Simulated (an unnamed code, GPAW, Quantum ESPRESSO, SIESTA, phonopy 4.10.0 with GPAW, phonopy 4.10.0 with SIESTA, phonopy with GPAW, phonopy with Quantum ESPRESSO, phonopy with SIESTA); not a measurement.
# K3SBr (Pm-3m): frozen phonons in the unit cell, part 2 of 3

Wanted: relaxed cell and Γ modes of K3SBr (Pm-3m), from more than one program.

Quantum ESPRESSO 7.5; DFT LDA, plane waves, GBRV ultrasoft pseudopotentials (first level; the others are named where they enter).

So far, highest optical zone-centre mode (no LO-TO term) (cm⁻¹): step 5 (force constants by phonopy, Quantum ESPRESSO LDA (own cell)) 266.

The structure was built from a prototype and need not be the compound's stable phase.

## (7) Forces on displaced atoms, GPAW LDA (own cell)

Level of this step: DFT LDA, scalar-relativistic, plane waves, GPAW PAW setups (GPAW).

Input file forces.py:

```python
import os
import numpy as np
from ase.io import read, write
from gpaw import GPAW, PW, FermiDirac
from glob import glob
from ase.parallel import parprint, world

def calculator(label):
    return GPAW(mode=PW(500), xc='LDA', kpts={'size': (4, 4, 4), 'gamma': True}, occupations=FermiDirac(0.01),
                convergence={'forces': 1e-4, 'density': 1e-7}, maxiter=200, txt=label + '.txt')

forces = []
for name in sorted(glob('POSCAR-*')):
    atoms = read(name, format='vasp')
    atoms.calc = calculator(name.replace('POSCAR', 'disp'))
    forces.append(atoms.get_forces())
    parprint(name, 'energy', round(atoms.get_potential_energy(), 6), 'eV  largest force', round(float(abs(forces[-1]).max()), 5), 'eV/A', flush=True)
if world.rank == 0:
    np.save('forces.npy', np.array(forces))
```

Input file POSCAR:

```
Br S  K 
 1.0000000000000000
     5.7762211000000026    0.0000000000000000    0.0000000000000000
     0.0000000000000000    5.7762211000000026    0.0000000000000000
     0.0000000000000000    0.0000000000000000    5.7762211000000026
 Br  S   K  
   1   1   3
Direct
  0.0000000000000000  0.0000000000000000  0.0000000000000000
  0.5000000000000000  0.5000000000000000  0.5000000000000000
  0.5000000000000000  0.5000000000000000  0.0000000000000000
  0.5000000000000000  0.0000000000000000  0.5000000000000000
  0.0000000000000000  0.5000000000000000  0.5000000000000000
```

Input file displace.py:

```python
import phonopy
from phonopy.interface.calculator import read_crystal_structure, write_supercells_with_displacements

cell, info = read_crystal_structure('POSCAR', interface_mode='vasp')
ph = phonopy.Phonopy(cell, supercell_matrix=[1, 1, 1], primitive_matrix='P')
ph.generate_displacements(distance=0.02)
write_supercells_with_displacements('vasp', ph.supercell, ph.supercells_with_displacements)
ph.save('phonopy_disp.yaml')
print(len(ph.supercells_with_displacements), 'displaced supercells of', len(ph.supercell), 'atoms')
```

Started as:

```bash
> python displace.py
> mpirun -n 4 gpaw python forces.py
```

What it wrote:

```text
POSCAR-001 energy -16.875724 eV  largest force 0.00802 eV/A
POSCAR-002 energy -16.874793 eV  largest force 0.08865 eV/A
POSCAR-003 energy -16.875151 eV  largest force 0.07686 eV/A
```

Worked out from the results:

| Quantity | Value |
| --- | --- |
| net force left over, by displaced cell | 0, 4.00e-5, 4.00e-5 eV/Å |

The largest force components lie between 0.0080 and 0.089 eV/Å.

## (8) Force constants by phonopy, GPAW LDA (own cell)

Input file phonons.py:

```python
import numpy as np
import phonopy

ph = phonopy.load('phonopy_disp.yaml', produce_fc=False, is_nac=False)
f = np.load('forces.npy')
ph.forces = f - f.mean(axis=1, keepdims=True)
ph.produce_force_constants()
ph.symmetrize_force_constants()
ph.run_qpoints([[0, 0, 0]])
print('THz', np.round(ph.qpoints.frequencies[0], 3))
ph.set_irreps([0, 0, 0], degeneracy_tolerance=0.05)
ph.show_irreps()
```

Started as:

```bash
> python phonons.py
```

What it wrote:

```text
THz [-1.738 -1.738 -1.738 -1.314 -1.314 -1.314 -0.     0.     0.     2.53
  2.53   2.53   7.971  7.971  7.971]

-------------------------------
  Irreducible representations
-------------------------------
q-point: [0. 0. 0.]
Point group: m-3m
Point group at q-point: m-3m

Original rotation matrices:

     1         2         3         4         5         6
 --------  --------  --------  --------  --------  --------
  1  0  0  -1  0  0   0 -1  0   0  1  0  -1  0  0   1  0  0
  0  1  0   0 -1  0   1  0  0  -1  0  0   0 -1  0   0  1  0
  0  0  1   0  0 -1   0  0  1   0  0 -1   0  0  1   0  0 -1

     7         8         9        10        11        12
 --------  --------  --------  --------  --------  --------
  0  1  0   0 -1  0   1  0  0  -1  0  0   0 -1  0   0  1  0
 -1  0  0   1  0  0   0 -1  0   0  1  0  -1  0  0   1  0  0
  0  0  1   0  0 -1   0  0 -1   0  0  1   0  0 -1   0  0  1

    13        14        15        16        17        18
 --------  --------  --------  --------  --------  --------
 -1  0  0   1  0  0   0  1  0   0 -1  0   0  0  1   0  0 -1
  0  1  0   0 -1  0   1  0  0  -1  0  0   1  0  0  -1  0  0
  0  0 -1   0  0  1   0  0 -1   0  0  1   0  1  0   0 -1  0

    19        20        21        22        23        24
 --------  --------  --------  --------  --------  --------
  0  0  1   0  0 -1   0  0  1   0  0 -1   0  0  1   0  0 -1
  0 -1  0   0  1  0  -1  0  0   1  0  0   0  1  0   0 -1  0
  1  0  0  -1  0  0   0 -1  0   0  1  0  -1  0  0   1  0  0

    25        26        27        28        29        30
 --------  --------  --------  --------  --------  --------
  0  0 -1   0  0  1   0  0 -1   0  0  1   0  0 -1   0  0  1
  1  0  0  -1  0  0   0 -1  0   0  1  0  -1  0  0   1  0  0
  0 -1  0   0  1  0  -1  0  0   1  0  0   0  1  0   0 -1  0

    31        32        33        34        35        36
 --------  --------  --------  --------  --------  --------
  0  0 -1   0  0  1   0  1  0   0 -1  0   1  0  0  -1  0  0
[...]
37        38        39        40        41        42
 --------  --------  --------  --------  --------  --------
[...]
43        44        45        46        47        48
 --------  --------  --------  --------  --------  --------
[...]
Transformation matrix:

 1.000  0.000  0.000
 0.000  1.000  0.000
 0.000  0.000  1.000

Rotation matrices after transformation matrix:

     E         i        C4        S4       C4^2       sgh
 --------  --------  --------  --------  --------  --------
[...]
C4        S4       C4^2       sgh       C2        sgd
 --------  --------  --------  --------  --------  --------
[...]
C4^2       sgh       C2        sgd       C3        S6
 --------  --------  --------  --------  --------  --------
[...]
C2        sgd       C3        S6        C4        S4
 --------  --------  --------  --------  --------  --------
[...]
C3        S6        C2        sgd       C3        S6
 --------  --------  --------  --------  --------  --------
[...]
C4        S4        C3        S6        C4        S4
 --------  --------  --------  --------  --------  --------
[...]
0  1  0   0 -1  0   0  0  1   0  0 -1   0  0  1   0  0 -1
  1  0  0  -1  0  0   1  0  0  -1  0  0   0 -1  0   0  1  0

    C3        S6        C2        sgd       C3        S6
 --------  --------  --------  --------  --------  --------
  0 -1  0   0  1  0  -1  0  0   1  0  0   0 -1  0   0  1  0
  0  0  1   0  0 -1   0  0  1   0  0 -1   0  0 -1   0  0  1
 -1  0  0   1  0  0   0  1  0   0 -1  0   1  0  0  -1  0  0

    C2        sgd       C3        S6        C4        S4
 --------  --------  --------  --------  --------  --------
 -1  0  0   1  0  0   0  1  0   0 -1  0   1  0  0  -1  0  0
  0  0 -1   0  0  1   0  0 -1   0  0  1   0  0 -1   0  0  1
  0 -1  0   0  1  0  -1  0  0   1  0  0   0  1  0   0 -1  0

Character table:

  1 (  -1.738): T1u
    ( 3,   0.0) ( 3, 180.0) ( 1,   0.0) ( 1, 180.0) ( 1, 180.0) ( 1,   0.0)
    ( 1,   0.0) ( 1, 180.0) ( 1, 180.0) ( 1,   0.0) ( 1, 180.0) ( 1,   0.0)
    ( 1, 180.0) ( 1,   0.0) ( 1, 180.0) ( 1,   0.0) ( 0,   0.0) ( 0,   0.0)
    ( 1, 180.0) ( 1,   0.0) ( 0,   0.0) ( 0,   0.0) ( 1,   0.0) ( 1, 180.0)
    ( 0,   0.0) ( 0,   0.0) ( 1, 180.0) ( 1,   0.0) ( 0,   0.0) ( 0,   0.0)
    ( 1,   0.0) ( 1, 180.0) ( 0,   0.0) ( 0,   0.0) ( 1,   0.0) ( 1, 180.0)
    ( 0,   0.0) ( 0,   0.0) ( 1, 180.0) ( 1,   0.0) ( 0,   0.0) ( 0,   0.0)
    ( 1, 180.0) ( 1,   0.0) ( 0,   0.0) ( 0,   0.0) ( 1,   0.0) ( 1, 180.0)

  4 (  -1.314): T2u
    ( 3,   0.0) ( 3, 180.0) ( 1, 180.0) ( 1,   0.0) ( 1, 180.0) ( 1,   0.0)
    ( 1, 180.0) ( 1,   0.0) ( 1, 180.0) ( 1,   0.0) ( 1,   0.0) ( 1, 180.0)
    ( 1, 180.0) ( 1,   0.0) ( 1,   0.0) ( 1, 180.0) ( 0,   0.0) ( 0,   0.0)
    ( 1,   0.0) ( 1, 180.0) ( 0,   0.0) ( 0,   0.0) ( 1, 180.0) ( 1,   0.0)
    ( 0,   0.0) ( 0,   0.0) ( 1,   0.0) ( 1, 180.0) ( 0,   0.0) ( 0,   0.0)
    ( 1, 180.0) ( 1,   0.0) ( 0,   0.0) ( 0,   0.0) ( 1, 180.0) ( 1,   0.0)
    ( 0,   0.0) ( 0,   0.0) ( 1,   0.0) ( 1, 180.0) ( 0,   0.0) ( 0,   0.0)
    ( 1,   0.0) ( 1, 180.0) ( 0,   0.0) ( 0,   0.0) ( 1, 180.0) ( 1,   0.0)

  7 (  -0.000): T1u
[...]
10 (   2.530): T1u
[...]
13 (   7.971): T1u
    ( 3,   0.0) ( 3, 180.0) ( 1,   0.0) ( 1, 180.0) ( 1, 180.0) ( 1,   0.0)
    ( 1,   0.0) ( 1, 180.0) ( 1, 180.0) ( 1,   0.0) ( 1, 180.0) ( 1,   0.0)
    ( 1, 180.0) ( 1,   0.0) ( 1, 180.0) ( 1,   0.0) ( 0,   0.0) ( 0,   0.0)
    ( 1, 180.0) ( 1,   0.0) ( 0,   0.0) ( 0,   0.0) ( 1,   0.0) ( 1, 180.0)
    ( 0,   0.0) ( 0,   0.0) ( 1, 180.0) ( 1,   0.0) ( 0,   0.0) ( 0,   0.0)
    ( 1,   0.0) ( 1, 180.0) ( 0,   0.0) ( 0,   0.0) ( 1,   0.0) ( 1, 180.0)
    ( 0,   0.0) ( 0,   0.0) ( 1, 180.0) ( 1,   0.0) ( 0,   0.0) ( 0,   0.0)
    ( 1, 180.0) ( 1,   0.0) ( 0,   0.0) ( 0,   0.0) ( 1,   0.0) ( 1, 180.0)
```

Worked out from the results:

```yaml
highest_optical_zone_centre_mode_no_lo_to_term: 265.9 cm⁻¹
lowest_optical_zone_centre_mode: -57.99 cm⁻¹
```

No LO-TO term; unit eigenvectors of the mass-weighted matrix. Modes at Γ, with each element's share of the kinetic energy (negative means imaginary):

```tsv
mode	frequency (cm⁻¹)	symmetry	Br %	S %	K %
1	-58.0	T1u	51	0	48
2	-58.0	T1u	52	0	48
3	-58.0	T1u	52	0	48
4	-43.8	T2u	0	0	100
5	-43.8	T2u	0	0	100
6	-43.8	T2u	0	0	100
7	0.0	T1u	35	14	51
8	0.0	T1u	35	14	51
9	0.0	T1u	35	14	51
10	84.4	T1u	14	37	50
11	84.4	T1u	14	37	50
12	84.4	T1u	14	37	50
13	265.9	T1u	0	49	51
14	265.9	T1u	0	49	51
15	265.9	T1u	0	49	51
```

The highest optical mode goes from 266.4 cm⁻¹ in the first level to 265.9 cm⁻¹, in a cell 0.1 % larger.

## (9) Side by side: Quantum ESPRESSO LDA GBRV ultrasoft 40 (own cell) and GPAW LDA 500 (own cell)

Modes are matched by rank at each shared wavevector, so modes of unlike symmetry can be paired where their order differs.

Numbers from this step:

| Item | Value |
| --- | --- |
| root-mean-square difference | 0.46 cm⁻¹ |
| largest difference | 0.65 cm⁻¹ |

Mode numbers are those of the first run; the acoustic modes at Γ are left out. Frequencies side by side, by row:

```tsv
q (reciprocal lattice)	mode	Quantum ESPRESSO LDA GBRV ultrasoft 40 (own cell) (cm⁻¹)	GPAW LDA 500 (own cell) (cm⁻¹)
0 0 0	1	-58.13	-57.99
0 0 0	2	-58.13	-57.99
0 0 0	3	-58.13	-57.99
0 0 0	4	-44.48	-43.83
0 0 0	5	-44.48	-43.83
0 0 0	6	-44.48	-43.83
0 0 0	10	83.95	84.38
0 0 0	11	83.95	84.38
0 0 0	12	83.95	84.38
0 0 0	13	266.4	265.9
0 0 0	14	266.4	265.9
0 0 0	15	266.4	265.9
```

The largest difference on the solved modes is 0.65 cm⁻¹, 0.24 % of the first level's highest frequency.

## (10) Relaxing the cell, SIESTA PBEsol DZP

A level has its own equilibrium cell, which is sought here; levels that aren't relaxed below take the first one's cell. Strictly confined atomic orbitals (DZP) keep the basis small; forces then carry an error of the basis and a ripple from the real-space grid.

This step: DFT PBEsol, numerical atomic orbitals (DZP), PseudoDojo norm-conserving pseudopotentials converted to PSML (SIESTA 5.4.2).

Input file relax.py:

```python
import os
import numpy as np
from ase.io import read, write
from ase.units import Rydberg
from ase.calculators.siesta import Siesta
from ase.calculators.siesta.parameters import Species
from ase.constraints import FixSymmetry
from ase.optimize import BFGS
from ase.filters import FrechetCellFilter

def calculator(label):
    return Siesta(label='siesta', directory=label, command='mpirun -n 4 siesta < PREFIX.fdf > PREFIX.out', xc='PBEsol', basis_set='DZP',
                  energy_shift=0.005 * Rydberg, mesh_cutoff=800 * Rydberg, spin='non-polarized', pseudo_path=os.path.abspath('pseudo'), symlink_pseudos=True,
                  species=[Species(symbol=e, basis_set='DZP', pseudopotential=e + '.psml') for e in ['Br', 'S', 'K']],
                  fdf_arguments={'kgrid.MonkhorstPack': ['4 0 0 0.0', '0 4 0 0.0', '0 0 4 0.0'], 'SCF.DM.Tolerance': 1e-6, 'MaxSCFIterations': 200, 'SCF.MustConverge': True,
                                 'ElectronicTemperature': '0.01 eV', 'SCF.Mixer.Weight': 0.2, 'SCF.Mixer.History': 8, 'Diag.ParallelOverK': True,
                                 'Grid.CellSampling': ['0.5 0.5 0.0', '0.5 0.0 0.5', '0.0 0.5 0.5']})

atoms = read('POSCAR')
atoms.set_constraint(FixSymmetry(atoms, symprec=1e-3))
atoms.calc = calculator('relax')
opt = BFGS(FrechetCellFilter(atoms), trajectory='relax.traj')
if not opt.run(fmax=0.002, steps=80):
    raise RuntimeError('relaxation not converged')
print('cell', atoms.cell.cellpar().round(4), 'volume per atom', round(atoms.get_volume() / len(atoms), 4))
```

Input file POSCAR:

```
Br S  K 
 1.0000000000000000
     5.7750851999999986    0.0000000000000000    0.0000000000000000
     0.0000000000000000    5.7750851999999986    0.0000000000000000
     0.0000000000000000    0.0000000000000000    5.7750851999999986
 Br  S   K  
   1   1   3
Direct
  0.0000000000000000  0.0000000000000000  0.0000000000000000
  0.5000000000000000  0.5000000000000000  0.5000000000000000
  0.5000000000000000  0.5000000000000000  0.0000000000000000
  0.5000000000000000  0.0000000000000000  0.5000000000000000
  0.0000000000000000  0.5000000000000000  0.5000000000000000
```

Started as:

```bash
> python relax.py
```

What it wrote:

```text
[clock times left out]
Step          Energy          fmax
BFGS:    0    -3179.948625        0.438841
BFGS:    1    -3179.956695        0.420343
BFGS:    2    -3180.053323        0.046230
BFGS:    3    -3180.054660        0.005628
BFGS:    4    -3180.054675        0.000047
cell [ 5.9734  5.9734  5.9734 90.     90.     90.    ] volume per atom 42.627
```

Step by step:

```tsv
step	energy less that of the first step (eV)	volume (Å³)
1	0.0000	192.61
2	-0.0081	193.33
3	-0.1047	210.59
4	-0.1060	212.82
5	-0.1060	213.13
```

```tsv
conventional cell, symmetrised	before	after	change
a (Å)	5.775	5.973	+3.4 %
b (Å)	5.775	5.973	+3.4 %
c (Å)	5.775	5.973	+3.4 %
volume (Å³/atom)	38.52	42.63	+10.7 %
```

The relaxed structure:

```
Br S K
1.0
     5.97335    0.00000    0.00000
     0.00000    5.97335    0.00000
     0.00000    0.00000    5.97335
Br S K
1 1 3
Direct
  0.00000 0.00000 0.00000
  0.50000 0.50000 0.50000
  0.50000 0.50000 0.00000
  0.50000 0.00000 0.50000
  0.00000 0.50000 0.50000
```

Numbers from this step:

| Item | Value |
| --- | --- |
| volume per atom | 42.63 Å³ |

Its volume is 10.7 % above that of the first level.

## (11) Forces on displaced atoms, SIESTA PBEsol DZP (own cell)

Input file forces.py:

```python
import os
import numpy as np
from ase.io import read, write
from ase.units import Rydberg
from ase.calculators.siesta import Siesta
from ase.calculators.siesta.parameters import Species
from glob import glob

def calculator(label):
    return Siesta(label='siesta', directory=label, command='mpirun -n 4 siesta < PREFIX.fdf > PREFIX.out', xc='PBEsol', basis_set='DZP',
                  energy_shift=0.005 * Rydberg, mesh_cutoff=800 * Rydberg, spin='non-polarized', pseudo_path=os.path.abspath('pseudo'), symlink_pseudos=True,
                  species=[Species(symbol=e, basis_set='DZP', pseudopotential=e + '.psml') for e in ['Br', 'S', 'K']],
                  fdf_arguments={'kgrid.MonkhorstPack': ['4 0 0 0.0', '0 4 0 0.0', '0 0 4 0.0'], 'SCF.DM.Tolerance': 1e-6, 'MaxSCFIterations': 200, 'SCF.MustConverge': True,
                                 'ElectronicTemperature': '0.01 eV', 'SCF.Mixer.Weight': 0.2, 'SCF.Mixer.History': 8, 'Diag.ParallelOverK': True,
                                 'Grid.CellSampling': ['0.5 0.5 0.0', '0.5 0.0 0.5', '0.0 0.5 0.5']})

forces = []
for name in sorted(glob('POSCAR-*')):
    atoms = read(name, format='vasp')
    atoms.calc = calculator(name.replace('POSCAR', 'disp'))
    forces.append(atoms.get_forces())
    print(name, 'energy', round(atoms.get_potential_energy(), 6), 'eV  largest force', round(float(abs(forces[-1]).max()), 5), 'eV/A', flush=True)
np.save('forces.npy', np.array(forces))
```

Input file POSCAR:

```
Br S  K 
 1.0000000000000000
     5.9733540999999981    0.0000000000000000    0.0000000000000000
     0.0000000000000000    5.9733540999999981    0.0000000000000000
     0.0000000000000000    0.0000000000000000    5.9733540999999981
 Br  S   K  
   1   1   3
Direct
  0.0000000000000000  0.0000000000000000  0.0000000000000000
  0.4999999999999999  0.4999999999999999  0.4999999999999999
  0.4999999999999999  0.4999999999999999  0.0000000000000000
  0.4999999999999999  0.0000000000000000  0.4999999999999999
  0.0000000000000000  0.4999999999999999  0.4999999999999999
```

displace.py is that of step 7.

Started as:

```bash
> python displace.py
> python forces.py
```

What it wrote:

```text
POSCAR-001 energy -3180.054684 eV  largest force 0.00872 eV/A
POSCAR-002 energy -3180.053643 eV  largest force 0.10292 eV/A
POSCAR-003 energy -3180.054175 eV  largest force 0.08011 eV/A
```

Worked out from the results:

* net force left over, by displaced cell: 0, 2.30e-4, 0 eV/Å

The largest force components lie between 0.0087 and 0.10 eV/Å.

## (12) From forces to phonons, SIESTA PBEsol DZP (own cell)

phonons.py is that of step 8.

Started as:

```bash
> python phonons.py
```

What it wrote:

```text
THz [-3.067 -3.067 -3.067 -1.338 -1.338 -1.338  0.     0.     0.     2.996
  2.996  2.996  8.285  8.285  8.285]

-------------------------------
  Irreducible representations
-------------------------------
q-point: [0. 0. 0.]
Point group: m-3m
Point group at q-point: m-3m

Original rotation matrices:

     1         2         3         4         5         6
 --------  --------  --------  --------  --------  --------
  1  0  0  -1  0  0   0 -1  0   0  1  0  -1  0  0   1  0  0
  0  1  0   0 -1  0   1  0  0  -1  0  0   0 -1  0   0  1  0
  0  0  1   0  0 -1   0  0  1   0  0 -1   0  0  1   0  0 -1

     7         8         9        10        11        12
 --------  --------  --------  --------  --------  --------
[...]
13        14        15        16        17        18
 --------  --------  --------  --------  --------  --------
[...]
37        38        39        40        41        42
[...]
43        44        45        46        47        48
[...]
Transformation matrix:

 1.000  0.000  0.000
 0.000  1.000  0.000
[...]
C2        sgd       C3        S6        C4        S4
[...]
C3        S6        C2        sgd       C3        S6
[...]
C4        S4        C3        S6        C4        S4
[...]
C3        S6        C2        sgd       C3        S6
 --------  --------  --------  --------  --------  --------
[...]
C2        sgd       C3        S6        C4        S4
 --------  --------  --------  --------  --------  --------
[...]
0  0 -1   0  0  1   0  0 -1   0  0  1   0  0 -1   0  0  1
  0 -1  0   0  1  0  -1  0  0   1  0  0   0  1  0   0 -1  0

Character table:

  1 (  -3.067): T2u
    ( 3,   0.0) ( 3, 180.0) ( 1, 180.0) ( 1,   0.0) ( 1, 180.0) ( 1,   0.0)
    ( 1, 180.0) ( 1,   0.0) ( 1, 180.0) ( 1,   0.0) ( 1,   0.0) ( 1, 180.0)
    ( 1, 180.0) ( 1,   0.0) ( 1,   0.0) ( 1, 180.0) ( 0,   0.0) ( 0,   0.0)
[...]
4 (  -1.338): T1u
[...]
7 (   0.000): T1u
[...]
10 (   2.996): T1u
[...]
13 (   8.285): T1u
[...]
( 0,   0.0) ( 0,   0.0) ( 1, 180.0) ( 1,   0.0) ( 0,   0.0) ( 0,   0.0)
    ( 1, 180.0) ( 1,   0.0) ( 0,   0.0) ( 0,   0.0) ( 1,   0.0) ( 1, 180.0)
```

Numbers from this step:

```
highest optical zone-centre mode (no LO-TO term) : 276.4 cm⁻¹
lowest optical zone-centre mode                  : -102.3 cm⁻¹
```

No LO-TO term; unit eigenvectors of the mass-weighted matrix. Modes at Γ, with each element's share of the kinetic energy (negative means imaginary):

```tsv
mode	frequency (cm⁻¹)	symmetry	Br %	S %	K %
1	-102.3	T2u	0	0	100
2	-102.3	T2u	0	0	100
3	-102.3	T2u	0	0	100
4	-44.6	T1u	55	0	44
5	-44.6	T1u	55	0	44
6	-44.6	T1u	55	0	44
7	0.0	T1u	35	14	51
8	0.0	T1u	35	14	51
9	0.0	T1u	35	14	51
10	99.9	T1u	10	33	57
11	99.9	T1u	10	33	57
12	99.9	T1u	10	33	57
13	276.4	T1u	0	53	47
14	276.4	T1u	0	53	47
15	276.4	T1u	0	53	47
```

Displacements in mode 3 (-102.3 cm⁻¹), the largest set to 1:
```
Br1  0.00  0.00  0.00
S2   0.00  0.00  0.00
K3   0.01  0.27  0.00
K4  -0.01  0.00  1.00
K5   0.00 -0.27 -1.00
```

Displacements in mode 13 (276.4 cm⁻¹), the largest set to 1:
```
Br1  0.00  0.00 -0.01
S2   0.00 -0.35  1.00
K3   0.00 -0.01 -0.85
K4   0.00  0.30  0.03
K5   0.00 -0.01  0.03
```

The highest optical mode goes from 266 cm⁻¹ in the first level to 276 cm⁻¹, in a cell 10.7 % larger.

## (13) The two compared: Quantum ESPRESSO LDA GBRV ultrasoft 40 (own cell) and SIESTA PBEsol DZP (own cell)

The SIESTA run has an energy shift of 0.005 Ry.

Worked out from the results:

* root-mean-square difference: 31.15 cm⁻¹
* largest difference: 57.83 cm⁻¹

Optical modes, paired by symmetry label. Frequencies side by side, by row:

```tsv
q (reciprocal lattice)	mode	Quantum ESPRESSO LDA GBRV ultrasoft 40 (own cell) (cm⁻¹)	SIESTA PBEsol DZP (own cell) (cm⁻¹)
0 0 0	1	-58.13	-44.64
0 0 0	2	-58.13	-44.64
0 0 0	3	-58.13	-44.64
0 0 0	4	-44.48	-102.3
0 0 0	5	-44.48	-102.3
0 0 0	6	-44.48	-102.3
0 0 0	10	83.95	99.93
0 0 0	11	83.95	99.93
0 0 0	12	83.95	99.93
0 0 0	13	266.4	276.4
0 0 0	14	266.4	276.4
0 0 0	15	266.4	276.4
```

The largest difference on the solved modes is 57.8 cm⁻¹, 22 % of the first level's highest frequency, on a mode that goes from 44i to 102i cm⁻¹.

[end of part 2 of 3]

[Host names and launcher messages were left out of these logs when they were recorded.]

[Logs are printed without paths, hosts, clocks, repeated set-up lines and the standing remarks that a program may print on its own settings, such as how far it seeks lower states.]

[Hosts, paths, dates, database ids (printed as entryN), source tags and the programs' standing remarks are cut or masked in the printed files.]
